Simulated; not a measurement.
## What RbH3Pb (model cell, started as cubic perovskite with Pb in the octahedra) distorts into

Which phase does RbH3Pb (model cell, started as cubic perovskite with Pb in the octahedra) fall into along its unstable mode, and how much energy does it gain?

Main program and level: unnamed code; DFT PBEsol, scalar-relativistic, plane waves, PAW; PAW set soft_1.

The structure was built from a prototype and need not be the compound's stable phase.

## Step 1: The structure

Symmetry: Pm-3m, No. 221, cubic system. Conventional cell: a = 4.513 Å, b = 4.513 Å, c = 4.513 Å, α = 90.00°, β = 90.00°, γ = 90.00°. Nearest to Rb lie 12 H at 3.19 Å. Nearest to Pb lie 6 H at 2.26 Å. H has 2 Pb at 2.26 Å and 8 H at 3.19 Å and 4 Rb at 3.19 Å nearest. Farther neighbours are not listed.

Coordinates:

```cif
data_structure
_symmetry_space_group_name_H-M 'Pm-3m'
_symmetry_Int_Tables_number 221
_cell_length_a 4.5128
_cell_length_b 4.5128
_cell_length_c 4.5128
_cell_angle_alpha 90.000
_cell_angle_beta 90.000
_cell_angle_gamma 90.000
_cell_volume 91.91
loop_
_atom_site_label
_atom_site_type_symbol
_atom_site_symmetry_multiplicity
_atom_site_Wyckoff_symbol
_atom_site_fract_x
_atom_site_fract_y
_atom_site_fract_z
_atom_site_occupancy
Rb1 Rb 1 a 0.00000 0.00000 0.00000 1
Pb1 Pb 1 b 0.50000 0.50000 0.50000 1
H1 H 3 c 0.50000 0.50000 0.00000 1
```

## Step 2: Response at finite wavevector

The cell comes from relaxations at this level that are not shown. Stability and thermal properties need the whole zone. Linear response on a 4×4×4 q mesh gives force constants as far as a supercell of that size would.

input.yaml

```yaml
crystal:
  lattice:
    - [4.5128424719, 0.0, 0.0]
    - [0.0, 4.5128424719, 0.0]
    - [0.0, 0.0, 4.5128424719]
  atoms:
    - { symbol: Rb, position: [0.0, 0.0, 0.0] }
    - { symbol: Pb, position: [0.5, 0.5, 0.5] }
    - { symbol: H, position: [0.5, 0.5, 0.0] }
    - { symbol: H, position: [0.5, 0.0, 0.5] }
    - { symbol: H, position: [0.0, 0.5, 0.5] }
kpoints:
  mp_grid: { grid: [8, 8, 8] }
hamiltonian:
  xc: pbesol
  pseudopotentials: { kind: paw, paw: { folder: soft_1 }, xc_functional: pbe }
scf:
  occupations: { method: methfessel_paxton, width: 0.2 }
output:
  eigenvalues: true
phonons:
  method: dfpt
  qmesh: [4, 4, 4]
  temperatures: { t_max: 1000, t_step: 50 }
  qpath:
    path:
      - [[0.0, 0.0, 0.0], [0.0, 0.5, 0.0], [0.5, 0.5, 0.0], [0.0, 0.0, 0.0], [0.5, 0.5, 0.5], [0.0, 0.5, 0.0]]
      - [[0.5, 0.5, 0.5], [0.5, 0.5, 0.0]]
    npoints: 10
```

Run with:

```bash
dft run input.yaml --threads 4 --pin off --max-ram 16384MiB --backend cpu --events-out ev --progress --plain --runs-dir out
```

Numbers of over 12 decimals in the logs are rounded to 6 here.

What it wrote:

```text
Engine: dft, aarch64-unknown-linux-gnu
Pseudopotentials: kind: paw
Pseudopotential: Rb, paw, valence charge 9, recommended cutoff 420 eV (normal), soft_1/Rb.paw
Pseudopotential: Pb, paw, valence charge 14, recommended cutoff 420 eV (normal), soft_1/Pb.paw
Pseudopotential: H, paw, valence charge 1, recommended cutoff 420 eV (normal), soft_1/H.paw
Functional definition: PBEsol
  exchange = pbesol_x
  correlation = pbesol_c
Crystal: 5 atoms, lattice volume = 91.907 Å³
Basis set: ecut = 420 eV, 1791 PW (Γ), exchange–correlation on 64×64×64 points (8 copies of the dense FFT grid, shifted against one another)
Bands: 18, of which v1, the nominal top of the filled ones, is band 13 counted from 1 (12 counted from 0)
Symmetry: 48 space group operations
k-points: 35 of 512
Non-local potential: Rb, projectors of the file, l = 0: 3, l = 1: 2, l = 2: 2
Non-local potential: Pb, projectors of the file, l = 0: 2, l = 1: 2, l = 2: 2, l = 3: 1
Non-local potential: H, projectors of the file, l = 0: 2, l = 1: 1
PAW form: soft (Blöchl's): semilocal exchange-correlation on the pseudo side does not see the compensation charge
PAW frozen core: Rb, regenerated for the run's functional, and the local potential with it (the file was generated under x = pbe(κ = 0.804, μ = 0.219515), c = pbe(β = 0.066725))
PAW frozen core: Pb, regenerated for the run's functional, and the local potential with it (the file was generated under x = pbe(κ = 0.804, μ = 0.219515), c = pbe(β = 0.066725))
PAW one-centre angular grid: Rb, 110 points (default); XC on 64 Gauss nodes
PAW one-centre angular grid: Pb, 590 points (default); XC on 64 Gauss nodes
PAW one-centre angular grid: H, 110 points (default); XC on 64 Gauss nodes
Initial density: superposition of atomic densities (chi_scale 0.1, normalization cell, long waves kept (reshape's long-wave potential 0.00 eV rms))
Initial wavefunctions: pseudopotential atomic-orbital guess
Functional: x = pbesol(κ = 0.804, μ = 0.123457), c = pbesol(β = 0.046)
SCF iter   1: F=—  HF=-15022.099648 eV  |F-HF|=—  |Δ(HF+E_count)|=         —  Δρ=5.02e-2  dr2=3.49e0  ethr=3.10e-3  ⟨swp⟩=6.0  Hψ=3668  notcnv=0
preconditioner: auto → Kerker (q_TF=auto, 2.211 Å⁻¹)  [metal: Δε(μ)=0.085 eV  Ē_g=13.865 eV  σ=0.200 eV  W_gap=0.33  n_scr=18 (ndim 8)  ℏωp=19.0 eV  f_vac=0.000  D(μ)=0.47/eV (n_scr^D=0)]
SCF iter   2: F=—  HF=-15021.087629 eV  |F-HF|=—  |Δ(HF+E_count)|=    1.01e0  S|Δr|=    0.00e0  Δρ=2.50e-2  dr2=1.04e0  ethr=3.10e-3  ⟨swp⟩=2.8  Hψ=1531  notcnv=0  defer=15
preconditioner: auto → Resta (q_TF=auto, 2.211 Å⁻¹)  ε∞=2.7  [insulator: Δε(μ)=0.130 eV  Ē_g=14.364 eV  σ=0.200 eV  W_gap=0.51  n_scr=18 (ndim 8)  ℏωp=19.0 eV  f_vac=0.000  D(μ)=0.46/eV (n_scr^D=0)  ε∞_Penn≈2.7]
SCF iter   3: F=—  HF=-15020.667199 eV  |F-HF|=—  |Δ(HF+E_count)|=   4.20e-1  S|Δr|=    0.00e0  Δρ=4.69e-3  dr2=2.31e-2  ethr=3.10e-3  ⟨swp⟩=3.3  Hψ=1363  notcnv=0  defer=15
SCF iter   4: F=—  HF=-15020.666025 eV  |F-HF|=—  |Δ(HF+E_count)|=   1.17e-3  S|Δr|=    0.00e0  Δρ=1.15e-3  dr2=8.97e-4  ethr=8.88e-5  ⟨swp⟩=2.5  Hψ=1296  notcnv=0  defer=16
SCF iter   5: F=—  HF=-15020.666096 eV  |F-HF|=—  |Δ(HF+E_count)|=   7.17e-5  S|Δr|=    0.00e0  Δρ=1.95e-4  dr2=3.72e-5  ethr=3.45e-6  ⟨swp⟩=2.0  Hψ=1029  notcnv=0  defer=16
SCF iter   6: F=—  HF=-15020.666139 eV  |F-HF|=—  |Δ(HF+E_count)|=   4.27e-5  S|Δr|=    0.00e0  Δρ=3.83e-5  dr2=1.23e-6  ethr=1.43e-7  ⟨swp⟩=2.7  Hψ=1028  notcnv=0  defer=16
SCF iter   7: F=—  HF=-15020.666144 eV  |F-HF|=—  |Δ(HF+E_count)|=   5.45e-6  S|Δr|=    0.00e0  Δρ=5.18e-6  dr2=3.36e-8  ethr=4.75e-9  ⟨swp⟩=2.3  Hψ=1054  notcnv=0  defer=16
SCF iter   8: F=—  HF=-15020.666144 eV  |F-HF|=—  |Δ(HF+E_count)|=   3.70e-8  S|Δr|=    0.00e0  Δρ=1.61e-6  dr2=2.97e-9  ethr=1.29e-10  ⟨swp⟩=2.9  Hψ=1101  notcnv=0  defer=16
SCF iter   9: F=—  HF=-15020.666144 eV  |F-HF|=—  |Δ(HF+E_count)|=   2.03e-9  S|Δr|=    0.00e0  Δρ=2.79e-7  dr2=4.53e-11  ethr=1.14e-11  ⟨swp⟩=2.5  Hψ=1036  notcnv=0  defer=16
SCF iter  10: F=-15020.666144 eV  HF=-15020.666144 eV  |F-HF|=0.00e0  |Δ(HF+E_count)|=  1.82e-12  S|Δr|=    0.00e0  Δρ=5.47e-8  dr2=2.07e-12  ethr=1.00e-12  ⟨swp⟩=11.1  Hψ=3869  notcnv=0
SCF 1 converged in 10 iterations: F = -15020.666144 eV  dr2 = 2.07e-12
  greatest PAW one-centre occupation: 0.980 electrons in one spin orbital (limit 2), on the Pb atom at site 1 (counted from 0), in its partial waves of l = 2
Initial density: read from a saved state, or passed on in memory by an earlier SCF of this step, an earlier step, the calling program or the single point that the run made first
iter 1 solved again at ethr=3.84e-7 eV; its pass at ethr=3.10e-3 eV (dr2=9.98e-5 eV) is discarded
SCF iter   1: F=—  HF=-15020.666142 eV  |F-HF|=—  |Δ(HF+E_count)|=         —  Δρ=5.89e-7  dr2=1.55e-10  ethr=3.84e-7  ⟨swp⟩=3.4  Hψ=5332  notcnv=0
eigensolver tolerance schedule: the retry pair's looser diagonalisation over-reported the residual by 645062.26 of it (diagonalisation noise at an unbounded share of the residual, at the tolerance the schedule requests for it); recorded, not acted on — ethr = c·dr2/N_el stays at c = 1.0e-1
preconditioner: auto → Resta (q_TF=auto, 2.211 Å⁻¹)  ε∞=2.6  [insulator: Δε(μ)=0.164 eV  Ē_g=15.009 eV  σ=0.200 eV  W_gap=0.55  n_scr=18 (ndim 8)  ℏωp=19.0 eV  f_vac=0.001  D(μ)=0.74/eV (n_scr^D=0)  ε∞_Penn≈2.6]
SCF iter   2: F=—  HF=-15020.666144 eV  |F-HF|=—  |Δ(HF+E_count)|=   2.92e-6  S|Δr|=    0.00e0  Δρ=2.83e-7  dr2=3.76e-11  ethr=1.00e-12  ⟨swp⟩=4.5  Hψ=2030  notcnv=0
SCF iter   3: F=—  HF=-15020.666144 eV  |F-HF|=—  |Δ(HF+E_count)|=  3.64e-12  S|Δr|=    0.00e0  Δρ=1.83e-7  dr2=1.49e-11  ethr=1.00e-12  ⟨swp⟩=4.7  Hψ=2059  notcnv=0
SCF iter   4: F=-15020.666144 eV  HF=-15020.666144 eV  |F-HF|=0.00e0  |Δ(HF+E_count)|=  3.64e-12  S|Δr|=    0.00e0  Δρ=8.59e-8  dr2=3.13e-12  ethr=1.00e-12  ⟨swp⟩=2.0  Hψ=1205  notcnv=0
SCF 2 converged in 4 iterations: F = -15020.666144 eV  dr2 = 3.13e-12
phonons: the bands overlap, so this run is a metal and interpolates without the dipole-dipole term. If the crystal is really an insulator or semiconductor, its LO-TO splitting is missing
NSCF: frozen V_eff on 35 k-points
NSCF: frozen V_eff on 125 k-points
DFPT response loops at q = (0, 0, 0) (fractional): preconditioner auto → Kerker (q_TF=auto, 2.211 Å⁻¹) (partly filled bands, converged f_vac=0.001); β = 1.00, the filter's whole step (`scf.mixing.beta` (0.50) is not read by the response loops under this deck's `scf.mixing.preconditioner`; to damp them name `kerker` or `kerker_dos`, under which they read `scf.mixing.beta`, and type it under 1.00, their step now; both keys bind the ground state too); Broyden in place of MSR1
NSCF: frozen V_eff on 400 k-points
DFPT response loops at q = (0, 0, 0.25) (fractional): mixed as the last ones told, above
NSCF: frozen V_eff on 250 k-points
DFPT response loops at q = (0, 0, -0.5) (fractional): mixed as the last ones told, above
NSCF: frozen V_eff on 640 k-points
DFPT response loops at q = (0, 0.25, 0.25) (fractional): mixed as the last ones told, above
NSCF: frozen V_eff on 400 k-points
DFPT response loops at q = (0, 0.25, -0.5) (fractional): mixed as the last ones told, above
NSCF: frozen V_eff on 250 k-points
DFPT response loops at q = (0, -0.5, -0.5) (fractional): mixed as the last ones told, above
NSCF: frozen V_eff on 1024 k-points
DFPT response loops at q = (0.25, 0.25, 0.25) (fractional): mixed as the last ones told, above
NSCF: frozen V_eff on 640 k-points
DFPT response loops at q = (0.25, 0.25, -0.5) (fractional): mixed as the last ones told, above
NSCF: frozen V_eff on 400 k-points
DFPT response loops at q = (0.25, -0.5, -0.5) (fractional): mixed as the last ones told, above
NSCF: frozen V_eff on 250 k-points
DFPT response loops at q = (-0.5, -0.5, -0.5) (fractional): mixed as the last ones told, above
SCF converged after 10 iterations
Stability not checked: this state was not tested for a lower state beside it, because cold or Methfessel-Paxton smearing, or corrected tetrahedra, fill the levels in a way that the test cannot read (fill_not_monotonic; see scf.lower_state_search)
Free energy (F): -15020.666144 eV
Harris-Foulkes:  -15020.666144 eV  (|F-HF|=0.00e0)
Internal energy: -15020.667695 eV  (E = F + TS)
E sigma→0 (E₀):  -15020.666532 eV
Entropy (-TS):   0.001551 eV (0.310 meV/atom)
Fermi energy:    6.512092 eV
--- Per-component energies (eV) ---
  E_band       = -175.364632
  E_kinetic    = 511.764057
  E_local      = -1831.810306  (includes V_loc(G=0)·N_el)
  E_nonlocal   = 497.859881
  E_hartree    = 629.866910
  E_xc         = -352.751556
  E_vxc        = -300.248205  (∫ρ·V_xc dr)
  E_paw        = -12817.288999  (= ΣΔE_a)
  E_vpaw       = -312.661535  (= ΣTr[D̂ρ^β])
  E_aug_tail   = -0.002389  (compensation charges beyond the density's cutoff)
  E_ewald      = -1658.491135
  E_core_change = 0.185841  (= ΣΔE_core)
  E_smearing   = 0.001551  (= −TS)
  E_closure    = -0.000000  (closes the sum)
  Σ components = -15020.666144   (vs F -15020.666144, Δ=0.00e0)
--- Band table (eV; the first three rows and the last of 35) ---
  k-point 0: bands = [... 9 lower, -4.0322, 3.9634, 3.9634, 6.6549, 6.6549, 6.6549, 6.7397, 11.1505, ... 1 higher]
  k-point 1: bands = [... 9 lower, -3.9116, 3.3706, 4.0041, 5.9859, 6.6506, 6.6506, 8.2961, 10.7403, ... 1 higher]
  k-point 2: bands = [... 9 lower, -3.6101, 2.2205, 4.1088, 6.0678, 6.6359, 6.6359, 9.9450, 9.9986, ... 1 higher]
  k-point 34: bands = [... 9 lower, -1.9725, 1.2865, 1.2865, 1.2865, 9.6185, 9.6185, 9.6185, 12.6175, ... 1 higher]
--- Phonons (Γ-DFPT): 4 representative perturbations + reference (Σ response iterations 13) ---
  ASR residual: 4.909e-5 → 0.000e0 eV/Å²; symmetrization residual: 2.852e-6 eV/Å²
  ASR residual per site (eV/Å²): 1.62e-5 4.91e-5 6.14e-6 6.14e-6 6.14e-6
  Γ frequencies (cm⁻¹): -957.65 -957.65 -957.65 0.00 0.00 0.00 59.69 59.69 59.69 327.73 327.73 327.73 424.99 424.99 424.99
--- Phonons (arbitrary-q DFPT): 10 irreducible q on the 4×4×4 mesh ---
  q = [0.0000, 0.0000, 0.0000] (star 1, of the zone-centre solve; hermiticity 1.76e-6, symmetrization 5.89e-12): -957.65 -957.65 -957.65 -0.00 0.00 0.00 59.69 59.69 59.69 327.73 327.73 327.73 424.99 424.99 424.99
  q = [0.0000, 0.0000, 0.2500] (star 6, 9 solved perturbations in 1560 linear systems a pass and spin channel, the states on 200 of 512 k-point pairs; hermiticity 1.13e-6, symmetrization 2.80e-12): -910.05 -910.05 22.96 22.96 41.57 56.20 56.20 67.44 370.11 370.11 420.21 420.21 426.86 450.37 919.17
  q = [0.0000, 0.0000, -0.5000] (star 3, 9 solved perturbations in 975 linear systems a pass and spin channel, the states on 125 of 512 k-point pairs; hermiticity 9.20e-7, symmetrization 4.84e-9): -889.66 -889.66 43.20 43.20 46.83 46.83 69.27 69.37 377.03 377.03 403.99 403.99 441.32 483.23 1060.74
  q = [0.0000, 0.2500, 0.2500] (star 12, 9 solved perturbations in 2460 linear systems a pass and spin channel, the states on 320 of 512 k-point pairs; hermiticity 1.08e-6, symmetrization 3.64e-13): -890.02 25.36 32.14 54.07 54.16 62.22 72.85 315.08 384.02 417.33 422.24 436.39 522.35 897.71 939.58
  q = [0.0000, 0.2500, -0.5000] (star 12, 15 solved perturbations on 200 of 512 k-point pairs; hermiticity 9.20e-7, symmetrization 1.50e-9): -893.96 43.00 46.23 46.46 48.16 77.98 78.77 263.05 380.07 402.68 421.96 437.75 563.24 903.66 1069.81
  q = [0.0000, -0.5000, -0.5000] (star 3, 9 solved perturbations in 975 linear systems a pass and spin channel, the states on 125 of 512 k-point pairs; hermiticity 8.92e-7, symmetrization 1.07e-9): -916.05 44.67 44.67 46.05 54.79 89.80 89.80 192.50 382.77 382.77 415.43 415.43 614.23 1002.26 1106.48
  q = [0.2500, 0.2500, 0.2500] (star 8, 4 solved perturbations in 1376 linear systems a pass and spin channel, the states on 512 of 512 k-point pairs; hermiticity 5.00e-7, symmetrization 1.86e-12): 37.65 37.65 46.44 69.68 69.68 72.12 316.86 316.86 320.08 492.64 492.64 525.22 871.97 940.96 940.96
  q = [0.2500, 0.2500, -0.5000] (star 12, 9 solved perturbations in 2460 linear systems a pass and spin channel, the states on 320 of 512 k-point pairs; hermiticity 5.75e-7, symmetrization 1.44e-9): 43.14 46.72 53.11 65.36 80.21 80.26 264.82 265.40 320.73 488.74 525.27 557.54 872.65 943.02 1076.81
  q = [0.2500, -0.5000, -0.5000] (star 6, 9 solved perturbations in 1560 linear systems a pass and spin channel, the states on 200 of 512 k-point pairs; hermiticity 4.81e-7, symmetrization 7.52e-10): 51.32 51.32 52.82 73.57 87.34 87.34 186.03 264.90 264.90 520.75 520.75 589.74 887.11 1039.14 1107.66
  q = [-0.5000, -0.5000, -0.5000] (star 1, 4 solved perturbations in 350 linear systems a pass and spin channel, the states on 125 of 512 k-point pairs; hermiticity 1.65e-7, symmetrization 6.23e-10): 58.87 58.87 58.87 89.49 89.49 89.49 178.55 178.55 178.55 563.73 563.73 563.73 962.60 1109.65 1109.65
  sum rule: each row above includes the acoustic sum rule's correction from the zone centre's row sums; it moved no ω² by more than (1.29 cm⁻¹)²
  mesh force constants: q→R imaginary residual 1.43e-18; ASR residual 4.909e-5 → 0.000e0 eV/Å²; symmetrization residual 5.329e-15 eV/Å²
  interpolated dispersion: 62 rows × 15 modes
  density of states and harmonic sums: on the 16×16×16 q-mesh, interpolated from the force constants of a 4×4×4 supercell (no non-analytic term)
  largest difference from the sums on the solved wave vectors: F 1.45e-2 eV, S 6.25e-6 and C_V 1.25e-5 eV/K
  zero-point energy: 0.295401 eV/cell   skipped modes (ω ≤ 0): 174, of them read as no rigid motion or as one in doubt: 171 (9.653e-1 modes/cell left out, lowest -957.65 cm⁻¹)   left out of the sums: 6.44e-2 of the cell's modes: C_V's classical limit lies that fraction below 3 k_B per atom; for a crystal, a wire or a layer, F and S can be off by more, and a phonons.interpolated_qmesh denser along its periods is the remedy for the sampling
```

It took 9.3 min on 4 threads of Arm Neoverse V1, shared host; peak memory 2 GiB; 36 min of CPU time.

This step gave:

- volume per atom: 18.38 Å³
- gap on the k-mesh: 0 eV
- sum-rule residual before enforcement: 4.91e-5 eV/Å²
- lowest frequency on the path: -957.7 cm⁻¹
- point group: m-3m
- highest frequency on the path or at a solved wavevector: 1130 cm⁻¹
- highest optical mode at the zone centre (no LO-TO term): 425.0 cm⁻¹
- lowest optical zone-centre mode: -957.6 cm⁻¹
- lowest mode on the q mesh (acoustic modes at Γ apart): -957.6 cm⁻¹

Frequencies (cm⁻¹) solved at each irreducible wavevector; negative means imaginary. Frequencies by wavevector, by row:

```
q in reciprocal lattice units  star  mode 1  mode 2  mode 3  mode 4  mode 13  mode 14  mode 15
                        0 0 0     1  -957.6  -957.6  -957.6       0      425      425      425
                     0 0 0.25     6    -910    -910      23      23    426.9    450.4    919.2
                     0 0 -0.5     3  -889.7  -889.7    43.2    43.2    441.3    483.2     1061
                  0 0.25 0.25    12    -890    25.4    32.1    54.1    522.4    897.7    939.6
                  0 0.25 -0.5    12    -894      43    46.2    46.5    563.2    903.7     1070
                  0 -0.5 -0.5     3    -916    44.7    44.7      46    614.2     1002     1106
               0.25 0.25 0.25     8    37.6    37.6    46.4    69.7      872      941      941
               0.25 0.25 -0.5    12    43.1    46.7    53.1    65.4    872.6      943     1077
               0.25 -0.5 -0.5     6    51.3    51.3    52.8    73.6    887.1     1039     1108
               -0.5 -0.5 -0.5     1    58.9    58.9    58.9    89.5    962.6     1110     1110
```

Interpolated from a 4×4×4 q mesh. Phonon branches along the path, in cm⁻¹:

```
    point  branch 1  branch 2  branch 3  branch 4  branch 12  branch 13  branch 14  branch 15
        Γ      -958      -958      -958         0        328        425        425        425
  halfway      -910      -910        23        23        420        427        450        919
        X      -890      -890        43        43        404        441        483       1061
  halfway      -894        43        46        46        438        563        904       1070
        M      -916        45        45        46        415        614       1002       1106
  halfway      -890        25        32        54        436        522        898        940
        Γ      -958      -958      -958         0        328        425        425        425
  halfway        38        38        46        70        525        872        941        941
        R        59        59        59        90        564        963       1110       1110
  halfway        43        47        53        65        558        873        943       1077
        X      -890      -890        43        43        404        441        483       1061
jump to R        59        59        59        90        564        963       1110       1110
  halfway        51        51        53        74        590        887       1039       1108
        M      -916        45        45        46        415        614       1002       1106
```

Symmetry leaves 10 wavevectors to solve. The lowest mode among them, the acoustic zeros apart, lies at Γ and is imaginary, 957.6i cm⁻¹, so the energy falls along it.

## Step 3: The mode frozen in, largest atomic shift 0 Å

The mode followed lies at Γ with frequency 957.7i cm⁻¹ and is 3-fold degenerate, the softest among the wavevectors solved. At small amplitude the distorted cell has space group no. 38 by a symmetry search on the positions. The undistorted cell that holds it gives the zero of energy on the same k mesh.

input.yaml, the sections that differ from step 2:

```yaml
output:
  forces: true
  stress: true
  eigenvalues: true
# crystal, kpoints, hamiltonian, scf: as in step 2
# phonons: removed
```

What it wrote:

```text
[...]
Crystal: 5 atoms, lattice volume = 91.907 Å³
Basis set: ecut = 420 eV, 1791 PW (Γ), exchange–correlation on 64×64×64 points (8 copies of the dense FFT grid, shifted against one another)
Bands: 18, of which v1, the nominal top of the filled ones, is band 13 counted from 1 (12 counted from 0)
Symmetry: 48 space group operations
[...]
k-points: 35 of 512
[...]
k-point 0: bands = [... 9 lower, -4.0324, 3.9633, 3.9633, 6.6548, 6.6548, 6.6548, 6.7396, 11.1503, ... 1 higher]
  k-point 1: bands = [... 9 lower, -3.9117, 3.3705, 4.0040, 5.9858, 6.6506, 6.6506, 8.2961, 10.7401, ... 1 higher]
  k-point 2: bands = [... 9 lower, -3.6102, 2.2205, 4.1087, 6.0677, 6.6358, 6.6358, 9.9450, 9.9985, ... 1 higher]
  k-point 34: bands = [... 9 lower, -1.9727, 1.2864, 1.2864, 1.2864, 9.6184, 9.6184, 9.6184, 12.6175, ... 1 higher]
[key lines of the parts left out:]
SCF converged after 7 iterations
Free energy (F): -15020.666144 eV
Fermi energy:    6.512025 eV
P = ⅓ Tr σ = -0.0025 GPa (-0.025 kbar)
```

The job ended after 1.1 s (4 threads; peak memory 0.38 GiB).

Numbers from this step:

```yaml
pressure: -0.002501 GPa
energy_from_the_undistorted_cell: 0 meV/atom
```

The run ends at a pressure of 0.00 GPa.

(Part 1 of 3 ends here.)

[Logs are printed without paths, hosts, clocks, repeated set-up lines and the standing remarks that a program may print on its own settings, such as how far it seeks lower states.]

[Hosts, paths, dates, database ids (printed as entryN), source tags and the programs' standing remarks are cut or masked in the printed files.]
